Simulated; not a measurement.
**Sn (I4_1/amd): lattice stability ahead of a resistivity run**

The plan: relax Sn (I4_1/amd), check its phonons, and, if the lattice is stable, compute its Eliashberg function and ρ(T).

Method: DFT PBE, scalar-relativistic, plane waves, PAW.

### 1. The structure

It takes space group I4_1/amd (No. 141, tetragonal). Conventional cell: a = 5.880 Å, b = 5.880 Å, c = 3.199 Å, α = 90.00°, β = 90.00°, γ = 90.00°. Sn has 6 Sn at 3.05 to 3.20 Å nearest.

Structure file:

```cif
data_structure
_symmetry_space_group_name_H-M 'I4_1/amd:1'
_symmetry_Int_Tables_number 141
_cell_length_a 5.8803
_cell_length_b 5.8803
_cell_length_c 3.1986
_cell_angle_alpha 90.000
_cell_angle_beta 90.000
_cell_angle_gamma 90.000
_cell_volume 110.60
loop_
_atom_site_label
_atom_site_type_symbol
_atom_site_symmetry_multiplicity
_atom_site_Wyckoff_symbol
_atom_site_fract_x
_atom_site_fract_y
_atom_site_fract_z
_atom_site_occupancy
Sn1 Sn 4 a 0.00000 0.50000 0.25000 1
```

### 2. Relaxation

Lattice constant and positions set the bands and the force constants, so the cell is relaxed first.

Input file input.yaml:

```yaml
crystal:
  lattice:
    - [-2.9401404553, 2.9401404553, 1.5993019889]
    - [2.9401404553, -2.9401404553, 1.5993019889]
    - [2.9401404553, 2.9401404553, -1.5993019889]
  atoms:
    - { symbol: Sn, position: [0.75, 0.25, 0.5] }
    - { symbol: Sn, position: [0.0, 0.0, 0.0] }
kpoints:
  mp_grid: { grid: [10, 10, 10] }
hamiltonian:
  xc: pbe
scf:
  occupations: { method: gaussian, width: 0.1 }
output:
  forces: true
  stress: true
  eigenvalues: true
  write_density: true
  write_potential: true
  elf: true
  volumetric_format: npy
relax:
  adjacent_minimum: "off"
  f_tol: 0.005
  max_steps: 80
  cell: { stress_tol: 0.05 }
```

Launch:

```bash
$ dft run input.yaml --threads 4 --pin off --max-ram 10240MiB --backend cpu --events-out ev --progress --plain --runs-dir out
```

Numbers of over 12 decimals in the logs are rounded to 6 here.

The log of the run:

```text
Engine: dft, x86_64-unknown-linux-gnu
Pseudopotentials: kind: paw
Pseudopotential: Sn, paw, valence charge 14, recommended cutoff 420 eV (normal), Sn.paw
Functional definition: PBE
  parameter kappa = 0.804
  parameter beta = 0.066725
  exchange = pbe_x(kappa = kappa, mu = beta*pi^2/3)
  correlation = pbe_c(beta = beta)
Crystal: 2 atoms, lattice volume = 55.300 Å³
Basis set: ecut = 420 eV, 1109 PW (Γ), exchange–correlation on 60×60×60 points (8 copies of the dense FFT grid, shifted against one another)
Bands: 18, of which v1, the nominal top of the filled ones, is band 14 counted from 1 (13 counted from 0)
Symmetry: 16 space group operations
Space group: I41/amd (ITA 141), of the structure as read, at distance tolerance 3.8e-5 Å
k-points: 102 of 1000
Non-local potential: Sn, projectors of the file, l = 0: 2, l = 1: 2, l = 2: 2, l = 3: 2
PAW form: soft (Blöchl's): semilocal exchange-correlation on the pseudo side does not see the compensation charge
PAW one-centre angular grid: Sn, 590 points (default); XC on 64 Gauss nodes
Initial density: superposition of atomic densities (neutral atoms: chi_scale 0, normalization atom), corrected by the library's trained network
Initial wavefunctions: pseudopotential atomic-orbital guess
Functional: x = pbe(κ = 0.804, μ = 0.219515), c = pbe(β = 0.066725)
SCF iter   1: F=—  HF=-12048.338929 eV  |F-HF|=—  |Δ(HF+E_count)|=         —  Δρ=9.85e-4  dr2=3.03e-4  ethr=1.77e-3  ⟨swp⟩=5.7  Hψ=9195  notcnv=0
preconditioner: auto → Kerker (q_TF=auto, 2.436 Å⁻¹)  [metal: Δε(μ)=0.002 eV  Ē_g=20.192 eV  σ=0.100 eV  W_gap=0.01  n_scr=16 (ndim 8)  ℏωp=26.4 eV  f_vac=0.000  D(μ)=0.95/eV (n_scr^D=4)]
SCF iter   2: F=—  HF=-12048.337970 eV  |F-HF|=—  |Δ(HF+E_count)|=   9.60e-4  Δρ=6.00e-4  dr2=1.42e-4  ethr=1.08e-6  ⟨swp⟩=2.1  Hψ=4066  notcnv=0
SCF iter   3: F=—  HF=-12048.337982 eV  |F-HF|=—  |Δ(HF+E_count)|=   1.23e-5  Δρ=3.13e-4  dr2=3.79e-5  ethr=5.09e-7  ⟨swp⟩=2.7  Hψ=3404  notcnv=0
SCF iter   4: F=—  HF=-12048.338006 eV  |F-HF|=—  |Δ(HF+E_count)|=   2.37e-5  Δρ=1.22e-4  dr2=4.99e-6  ethr=1.35e-7  ⟨swp⟩=2.1  Hψ=3148  notcnv=0
SCF iter   5: F=—  HF=-12048.338005 eV  |F-HF|=—  |Δ(HF+E_count)|=   9.92e-7  Δρ=6.16e-5  dr2=1.32e-6  ethr=1.78e-8  ⟨swp⟩=2.0  Hψ=3241  notcnv=0
SCF iter   6: F=-12048.338004 eV  HF=-12048.338004 eV  |F-HF|=8.69e-8  |Δ(HF+E_count)|=   8.67e-7  Δρ=1.29e-5  dr2=6.45e-8  ethr=3.57e-10  ⟨swp⟩=8.2  Hψ=12077  notcnv=0
SCF 1 converged in 6 iterations: F = -12048.338004 eV  dr2 = 6.45e-8
  greatest PAW one-centre occupation: 0.991 electrons in one spin orbital (limit 2), on the Sn atom at site 1 (counted from 0), in its partial waves of l = 2
relax step   1: F+E_penalty+E_count = -12048.33800362 eV  Δ(F+E_penalty+E_count) = +0.000e0 eV  max|allowed force component| = 6.072e-18 eV/Å  Δτ_max = 0.0000 Å  P = +1.399 GPa  Ω = 55.300 Å³  (6 SCF iters, dr2 threshold 1.00e-7 eV, accepted)
Crystal: 2 atoms, lattice volume = 57.379 Å³
Basis set: ecut = 420 eV, 1129 PW (Γ), exchange–correlation on 60×60×60 points (8 copies of the dense FFT grid, shifted against one another)
Initial density: handed on by an earlier stage of this run
Initial wavefunctions: those handed on with the density
iter 1 solved again at ethr=1.04e-6 eV; its pass at ethr=3.10e-3 eV (dr2=2.93e-4 eV) is discarded
SCF iter   1: F=—  HF=-12048.344754 eV  |F-HF|=—  |Δ(HF+E_count)|=         —  Δρ=8.77e-4  dr2=3.31e-4  ethr=1.04e-6  ⟨swp⟩=2.8  Hψ=13040  notcnv=0
preconditioner: auto → Kerker (q_TF=auto, 2.421 Å⁻¹)  [metal: Δε(μ)=0.015 eV  Ē_g=20.057 eV  σ=0.100 eV  W_gap=0.09  n_scr=16 (ndim 8)  ℏωp=25.9 eV  f_vac=0.000  D(μ)=0.89/eV (n_scr^D=4)]
SCF iter   2: F=—  HF=-12048.344785 eV  |F-HF|=—  |Δ(HF+E_count)|=   3.06e-5  Δρ=5.90e-4  dr2=1.47e-4  ethr=1.04e-6  ⟨swp⟩=1.0  Hψ=1836  notcnv=0
SCF iter   3: F=—  HF=-12048.344819 eV  |F-HF|=—  |Δ(HF+E_count)|=   3.39e-5  Δρ=9.74e-5  dr2=5.52e-6  ethr=5.26e-7  ⟨swp⟩=1.4  Hψ=1911  notcnv=0
SCF iter   4: F=—  HF=-12048.344820 eV  |F-HF|=—  |Δ(HF+E_count)|=   9.35e-7  Δρ=3.06e-5  dr2=6.93e-7  ethr=1.97e-8  ⟨swp⟩=2.5  Hψ=3287  notcnv=0
SCF iter   5: F=-12048.344820 eV  HF=-12048.344820 eV  |F-HF|=1.20e-8  |Δ(HF+E_count)|=   1.27e-7  Δρ=7.23e-6  dr2=5.31e-8  ethr=7.14e-10  ⟨swp⟩=10.0  Hψ=12346  notcnv=0
SCF 2 converged in 5 iterations: F = -12048.344820 eV  dr2 = 5.31e-8
relax step   2: F+E_penalty+E_count = -12048.34481975 eV  Δ(F+E_penalty+E_count) = -6.816e-3 eV  max|allowed force component| = 4.337e-18 eV/Å  Δτ_max = 0.0000 Å  P = -0.433 GPa  Ω = 57.379 Å³  energy of the carried Pulay correction = -4.021e-4 eV  (5 SCF iters, dr2 threshold 2.00e-7 eV, accepted)
Crystal: 2 atoms, lattice volume = 56.940 Å³
Basis set: ecut = 420 eV, 1113 PW (Γ), exchange–correlation on 60×60×60 points (8 copies of the dense FFT grid, shifted against one another)
iter 1 solved again at ethr=2.44e-7 eV; its pass at ethr=3.10e-3 eV (dr2=6.83e-5 eV) is discarded
SCF iter   1: F=—  HF=-12048.345903 eV  |F-HF|=—  |Δ(HF+E_count)|=         —  Δρ=1.69e-4  dr2=1.50e-5  ethr=2.44e-7  ⟨swp⟩=3.0  Hψ=11031  notcnv=0
preconditioner: auto → Kerker (q_TF=auto, 2.424 Å⁻¹)  [metal: Δε(μ)=0.092 eV  Ē_g=20.076 eV  σ=0.100 eV  W_gap=0.43  n_scr=16 (ndim 8)  ℏωp=26.0 eV  f_vac=0.000  D(μ)=0.87/eV (n_scr^D=4)]
SCF iter   2: F=—  HF=-12048.345903 eV  |F-HF|=—  |Δ(HF+E_count)|=   5.24e-7  Δρ=1.13e-4  dr2=6.84e-6  ethr=5.37e-8  ⟨swp⟩=1.2  Hψ=1857  notcnv=0
SCF iter   3: F=—  HF=-12048.345903 eV  |F-HF|=—  |Δ(HF+E_count)|=   3.58e-7  Δρ=1.84e-5  dr2=2.55e-7  ethr=2.44e-8  ⟨swp⟩=1.8  Hψ=2077  notcnv=0
SCF iter   4: F=-12048.345903 eV  HF=-12048.345903 eV  |F-HF|=1.20e-9  |Δ(HF+E_count)|=   2.01e-8  Δρ=6.36e-6  dr2=3.37e-8  ethr=7.14e-10  ⟨swp⟩=9.7  Hψ=11749  notcnv=0
SCF 3 converged in 4 iterations: F = -12048.345903 eV  dr2 = 3.37e-8
relax step   3: F+E_penalty+E_count = -12048.34590311 eV  Δ(F+E_penalty+E_count) = -1.083e-3 eV  max|allowed force component| = 1.735e-18 eV/Å  Δτ_max = 0.0000 Å  P = -0.080 GPa  Ω = 56.940 Å³  energy of the carried Pulay correction = -3.183e-4 eV  (4 SCF iters, dr2 threshold 2.00e-7 eV, accepted)
[...]
relax step   4: F+E_penalty+E_count = -12048.34612517 eV  Δ(F+E_penalty+E_count) = -2.221e-4 eV  max|allowed force component| = 5.204e-18 eV/Å  Δτ_max = 0.0000 Å  P = -0.012 GPa  Ω = 56.863 Å³  energy of the carried Pulay correction = -3.030e-4 eV  (3 SCF iters, dr2 threshold 2.00e-7 eV, accepted)
[...]
relax step   5: F+E_penalty+E_count = -12048.34615746 eV  Δ(F+E_penalty+E_count) = -3.229e-5 eV  max|allowed force component| = 0.000e0 eV/Å  Δτ_max = 0.0000 Å  P = +0.001 GPa  Ω = 56.845 Å³  energy of the carried Pulay correction = -2.997e-4 eV  (3 SCF iters, dr2 threshold 1.35e-8 eV, accepted)
Basis set: ecut = 420 eV, 1113 PW (Γ), exchange–correlation on 64×64×64 points (8 copies of the dense FFT grid, shifted against one another)
Initial wavefunctions: pseudopotential atomic-orbital guess (no wavefunctions were taken with the density)
iter 1 solved again at ethr=1.12e-7 eV; its pass at ethr=3.10e-3 eV (dr2=3.13e-5 eV) is discarded
SCF iter   1: F=—  HF=-12048.346455 eV  |F-HF|=—  |Δ(HF+E_count)|=         —  Δρ=2.99e-5  dr2=8.88e-8  ethr=1.12e-7  ⟨swp⟩=2.8  Hψ=13589  notcnv=0
preconditioner: auto → Kerker (q_TF=auto, 2.425 Å⁻¹)  [metal: Δε(μ)=0.046 eV  Ē_g=20.087 eV  σ=0.100 eV  W_gap=0.25  n_scr=16 (ndim 8)  ℏωp=26.1 eV  f_vac=0.000  D(μ)=0.88/eV (n_scr^D=4)]
SCF iter   2: F=—  HF=-12048.346455 eV  |F-HF|=—  |Δ(HF+E_count)|=   3.39e-8  Δρ=1.50e-5  dr2=2.54e-8  ethr=3.17e-10  ⟨swp⟩=2.1  Hψ=3279  notcnv=0
SCF iter   3: F=—  HF=-12048.346455 eV  |F-HF|=—  |Δ(HF+E_count)|=   4.98e-8  Δρ=3.95e-6  dr2=3.71e-9  ethr=9.09e-11  ⟨swp⟩=3.0  Hψ=3289  notcnv=0
SCF iter   4: F=—  HF=-12048.346455 eV  |F-HF|=—  |Δ(HF+E_count)|=   2.62e-9  Δρ=5.09e-7  dr2=1.43e-10  ethr=1.33e-11  ⟨swp⟩=2.0  Hψ=2247  notcnv=0
SCF iter   5: F=-12048.346455 eV  HF=-12048.346455 eV  |F-HF|=1.82e-12  |Δ(HF+E_count)|=  1.09e-11  Δρ=1.37e-7  dr2=7.39e-12  ethr=1.00e-12  ⟨swp⟩=7.0  Hψ=9266  notcnv=0
SCF 6 converged in 5 iterations: F = -12048.346455 eV  dr2 = 7.39e-12
relax step   6: F+E_penalty+E_count = -12048.34645522 eV  Δ(F+E_penalty+E_count) = -2.978e-4 eV  max|allowed force component| = 3.469e-18 eV/Å  Δτ_max = 0.0000 Å  P = -0.001 GPa  Ω = 56.845 Å³  stress off target by 5.98e-3 GPa  SCF on the basis re-selected at this cell (its energy is not comparable with the rows above)  (5 SCF iters)
basis re-selected at this cell: Δ(F+E_penalty+E_count) = -2.978e-4 eV, ΔP = -0.001 GPa vs the last step (what re-selecting the basis moved, of the pressure what is left beyond the Pulay correction that the steps carried, after the strain that the cell walked since its last selection, with what the two solves' SCF thresholds leave and, on support functions, any second-order correction that the steps lacked; it is no measure of the basis error at this ecutwfc). The dense FFT grid was sized anew with the basis: this SCF ran on 32×32×32 points, the steps before it on 30×30×30, so part of this shift can come from that change (see relax.cell in the input reference). [rest of the remark cut]
SCF converged after 5 iterations
Free energy (F): -12048.346455 eV
Harris-Foulkes:  -12048.346455 eV  (|F-HF|=1.82e-12)
Internal energy: -12048.342054 eV  (E = F + TS)
E sigma→0 (E₀):  -12048.344254 eV
Entropy (-TS):   -0.004402 eV (-2.201 meV/atom)
Fermi energy:    10.093345 eV
--- Per-component energies (eV) ---
  E_band       = -181.449220
  E_kinetic    = 372.263619
  E_local      = -1763.801291  (includes V_loc(G=0)·N_el)
  E_nonlocal   = -64.880129
  E_hartree    = 1088.132319
  E_xc         = -764.846534
  E_vxc        = -191.674054  (∫ρ·V_xc dr)
  E_paw        = -8272.038173  (= ΣΔE_a)
  E_vpaw       = -709.622047  (= ΣTr[D̂ρ^β])
  E_aug_tail   = -0.000001  (compensation charges beyond the density's cutoff)
  E_ewald      = -2643.171864
  E_smearing   = -0.004402  (= −TS)
  E_closure    = 0.000000  (closes the sum)
  Σ components = -12048.346455   (vs F -12048.346455, Δ=0.00e0)
--- Forces (eV/Å), atoms counted from 1 ---
  atom   1  Sn     0.00000000    -0.00000000     0.00000000
  atom   2  Sn    -0.00000000     0.00000000     0.00000000
  max |Σ_I F_I| component: 6.94e-18 eV/Å
--- Stress (GPa, compression-positive) ---
        0.002120       0.000000      -0.000000
        0.000000       0.002120       0.000000
       -0.000000       0.000000      -0.005984
  P = ⅓ Tr σ = -0.0006 GPa (-0.006 kbar)
--- Band table (eV; the first three rows and the last of 102) ---
  k-point 0: bands = [... 10 lower, -0.7361, 6.1159, 8.1408, 8.1408, 13.0438, 15.9087, 15.9087, 16.8735]
  k-point 1: bands = [... 10 lower, -0.6509, 5.5263, 8.2420, 8.5769, 13.4360, 15.1870, 15.4241, 16.8741]
  k-point 2: bands = [... 10 lower, -0.3953, 4.4408, 8.5437, 9.2700, 13.9662, 14.4152, 14.5435, 16.6298]
  k-point 101: bands = [... 10 lower, 2.5520, 2.5520, 5.5017, 5.5017, 15.2810, 15.2810, 18.7717, 18.7717]
--- Relaxed structure (5 steps of the walk, 5 accepted, 1 SCFs on fresh bases) ---
  F+E_penalty+E_count = -12048.34645522 eV   max|allowed force component| = 3.469e-18 eV/Å   (the final SCF, on the basis selected at the relaxed cell)
  cell:  # Å, volume = 56.8450 Å³
    - [-2.984347, 2.984347, 1.595637]
    - [2.984347, -2.984347, 1.595637]
    - [2.984347, 2.984347, -1.595637]
  atoms:
    - { symbol: Sn, position: [0.75, 0.25, 0.5] }
    - { symbol: Sn, position: [0, 0, 0] }
```

Elapsed: 4.8 s, on 4 threads of Intel Xeon 6975P-C (Granite Rapids), shared host; peak memory 0.51 GiB.

The steps of the relaxation:

| step | energy less that of the first step (eV) | largest force component (eV/Å) | pressure (GPa) | volume (Å³) |
| --- | --- | --- | --- | --- |
| 1 | 0.0000 | 0.0000 | 1.40 | 55.30 |
| 2 | -0.0068 | 0.0000 | -0.43 | 57.38 |
| 3 | -0.0079 | 0.0000 | -0.08 | 56.94 |
| 4 | -0.0081 | 0.0000 | -0.01 | 56.86 |
| 5 | -0.0082 | 0.0000 | 0.00 | 56.85 |
| 6* | -0.0085 | 0.0000 | 0.00 | 56.85 |

Relaxation steps marked * repeat the geometry before them on a plane-wave basis chosen anew for their cell, so energy and pressure can jump there.

Forces are held to the 16 operations that the run works with; a distortion that breaks them can't arise in this run.

| conventional cell, symmetrised | before | after | change |
| --- | --- | --- | --- |
| a (Å) | 5.880 | 5.969 | +1.5 % |
| b (Å) | 5.880 | 5.969 | +1.5 % |
| c (Å) | 3.199 | 3.191 | -0.2 % |
| volume (Å³/atom) | 27.65 | 28.42 | +2.8 % |

The relaxed structure:

```xyz
2
Lattice="-2.9843 2.9843 1.5956 2.9843 -2.9843 1.5956 2.9843 2.9843 -1.5956" Properties=species:S:1:pos:R:3 pbc="T T T"
Sn    0.0000    2.9843    0.7978
Sn    0.0000    0.0000    0.0000
```

This step gave:

```
pressure          : -5.81e-4 GPa
volume per atom   : 28.42 Å³
metallic on mesh  : yes
gap on the k-mesh : 0 eV
```

Valence density in the ac plane of the conventional cell at fractional y = 0.000, with atoms of Sn within 0.2 Å of it. It is the smooth field of the valence electrons, not physical close to the nuclei.

Ten even steps from '_' (0 e/Å³) to '@' (14 e/Å³), each cell a mean:
```
##--__________..--::__________..**
::..__________==@@**::__________..
______________==@@**::____________
______________..--::______________
__________________________________
__________________________________
__________________________________
==::__________________________..--
@@==__________________________::##
```
Columns run along a (6.0 Å), rows up along c (3.2 Å), edges of the conventional cell, whose origin can differ from the input's. Atoms in or near the plane, at fractional coordinates: Sn at (0.50, 0.75), Sn at (0.00, 0.00).

ELF in the ac plane of the conventional cell at fractional y = 0.000, with atoms of Sn within 0.2 Å of it. It is the smooth field of the valence electrons, not physical close to the nuclei.

Ten even steps from '_' (0.00) to '@' (0.50), each cell a mean:
```
__::++%%@@%%**==::--++##@@@@**==__
--++**%%@@##++..____--**@@@@##**==
****##%%%%##++..____--**%%%%%%##**
######********==::--++********####
%%##**====++************++==++##%%
####**==--==**########++----++**##
++******====**##%%%%##++==++****++
..--**######################**++::
__..++##@@%%##********%%@@%%**--__
```
Columns run along a (6.0 Å), rows up along c (3.2 Å), edges of the conventional cell, whose origin can differ from the input's. Atoms in or near the plane, at fractional coordinates: Sn at (0.50, 0.75), Sn at (0.00, 0.00).

Electrostatic potential energy in the ac plane of the conventional cell at fractional y = 0.000, with atoms of Sn within 0.2 Å of it. With pseudopotentials it is smooth inside the atoms' cores, unlike the true potential.

Ten even steps from '_' (-7 eV) to '@' (44 eV), each cell a mean:
```
@@==__::--::____--::__..--::__..##
::____::--..__++@@%%..__::--..__..
__..::----..__++@@%%..__::----..__
::--------::__..==::__..--------::
------------::______..::----------
..::----------::::::----------::::
____..----------------------::____
++..__::------::::::--------..__==
@@++__..----::______..::--::__::@@
```
Columns run along a (6.0 Å; values clipped at the 3rd and 97th percentile), rows up along c (3.2 Å), edges of the conventional cell, whose origin can differ from the input's. Atoms in or near the plane, at fractional coordinates: Sn at (0.50, 0.75), Sn at (0.00, 0.00).

The largest force is now zero by symmetry and the largest stress component 0.0060 GPa.

### 3. Relaxing tightly for phonons

No force is left; the cell is relaxed once more with another smearing and tight thresholds.

Input file input.yaml:

```yaml
crystal:
  lattice:
    - [-2.9843468704, 2.9843468704, 1.5956367452]
    - [2.9843468704, -2.9843468704, 1.5956367452]
    - [2.9843468704, 2.9843468704, -1.5956367452]
  atoms:
    - { symbol: Sn, position: [0.75, 0.25, 0.5] }
    - { symbol: Sn, position: [0.0, 0.0, 0.0] }
kpoints:
  mp_grid: { grid: [10, 10, 10] }
hamiltonian:
  xc: pbe
scf:
  occupations: { method: methfessel_paxton, width: 0.2 }
output:
  forces: true
  stress: true
  eigenvalues: true
relax:
  adjacent_minimum: "off"
  f_tol: 0.001
  max_steps: 60
  cell: { stress_tol: 0.01 }
```

The log of the run:

```text
[the first part of the log is left out]
  E_hartree    = 1088.169505
  E_xc         = -764.849758
  E_vxc        = -191.677423  (∫ρ·V_xc dr)
  E_paw        = -8272.030050  (= ΣΔE_a)
  E_vpaw       = -709.609003  (= ΣTr[D̂ρ^β])
  E_aug_tail   = -0.000001  (compensation charges beyond the density's cutoff)
  E_ewald      = -2643.119629
  E_smearing   = 0.000683  (= −TS)
  E_closure    = -0.000000  (closes the sum)
  Σ components = -12048.343745   (vs F -12048.343745, Δ=0.00e0)
[...]
--- Stress (GPa, compression-positive) ---
       -0.001619       0.000000       0.000000
        0.000000      -0.001619      -0.000000
        0.000000      -0.000000      -0.000425
  P = ⅓ Tr σ = -0.0012 GPa (-0.012 kbar)
--- Band table (eV; the first three rows and the last of 102) ---
[...]
--- Relaxed structure (3 steps of the walk, 3 accepted, 1 SCFs on fresh bases) ---
[...]
cell:  # Å, volume = 56.8466 Å³
    - [-2.985767, 2.985767, 1.594162]
    - [2.985767, -2.985767, 1.594162]
    - [2.985767, 2.985767, -1.594162]
  atoms:
    - { symbol: Sn, position: [0.750000, 0.250000, 0.500000] }
    - { symbol: Sn, position: [0, 0, 0] }
```

Wall time 3.2 s (4 threads); peak memory 0.49 GiB.

Little changed from the start: no atom moved by 0.005 Å and no cell edge by 0.1 %.

This step gave:

| Quantity | Value |
| --- | --- |
| pressure | -0.001221 GPa |

The largest force is now zero by symmetry and the largest stress component 0.0016 GPa, small enough for phonons.

[end of part 1 of 3]

[Logs are printed without paths, hosts, clocks, repeated set-up lines and the standing remarks that a program may print on its own settings, such as how far it seeks lower states.]

[Hosts, paths, dates, database ids (printed as entryN), source tags and the programs' standing remarks are cut or masked in the printed files.]
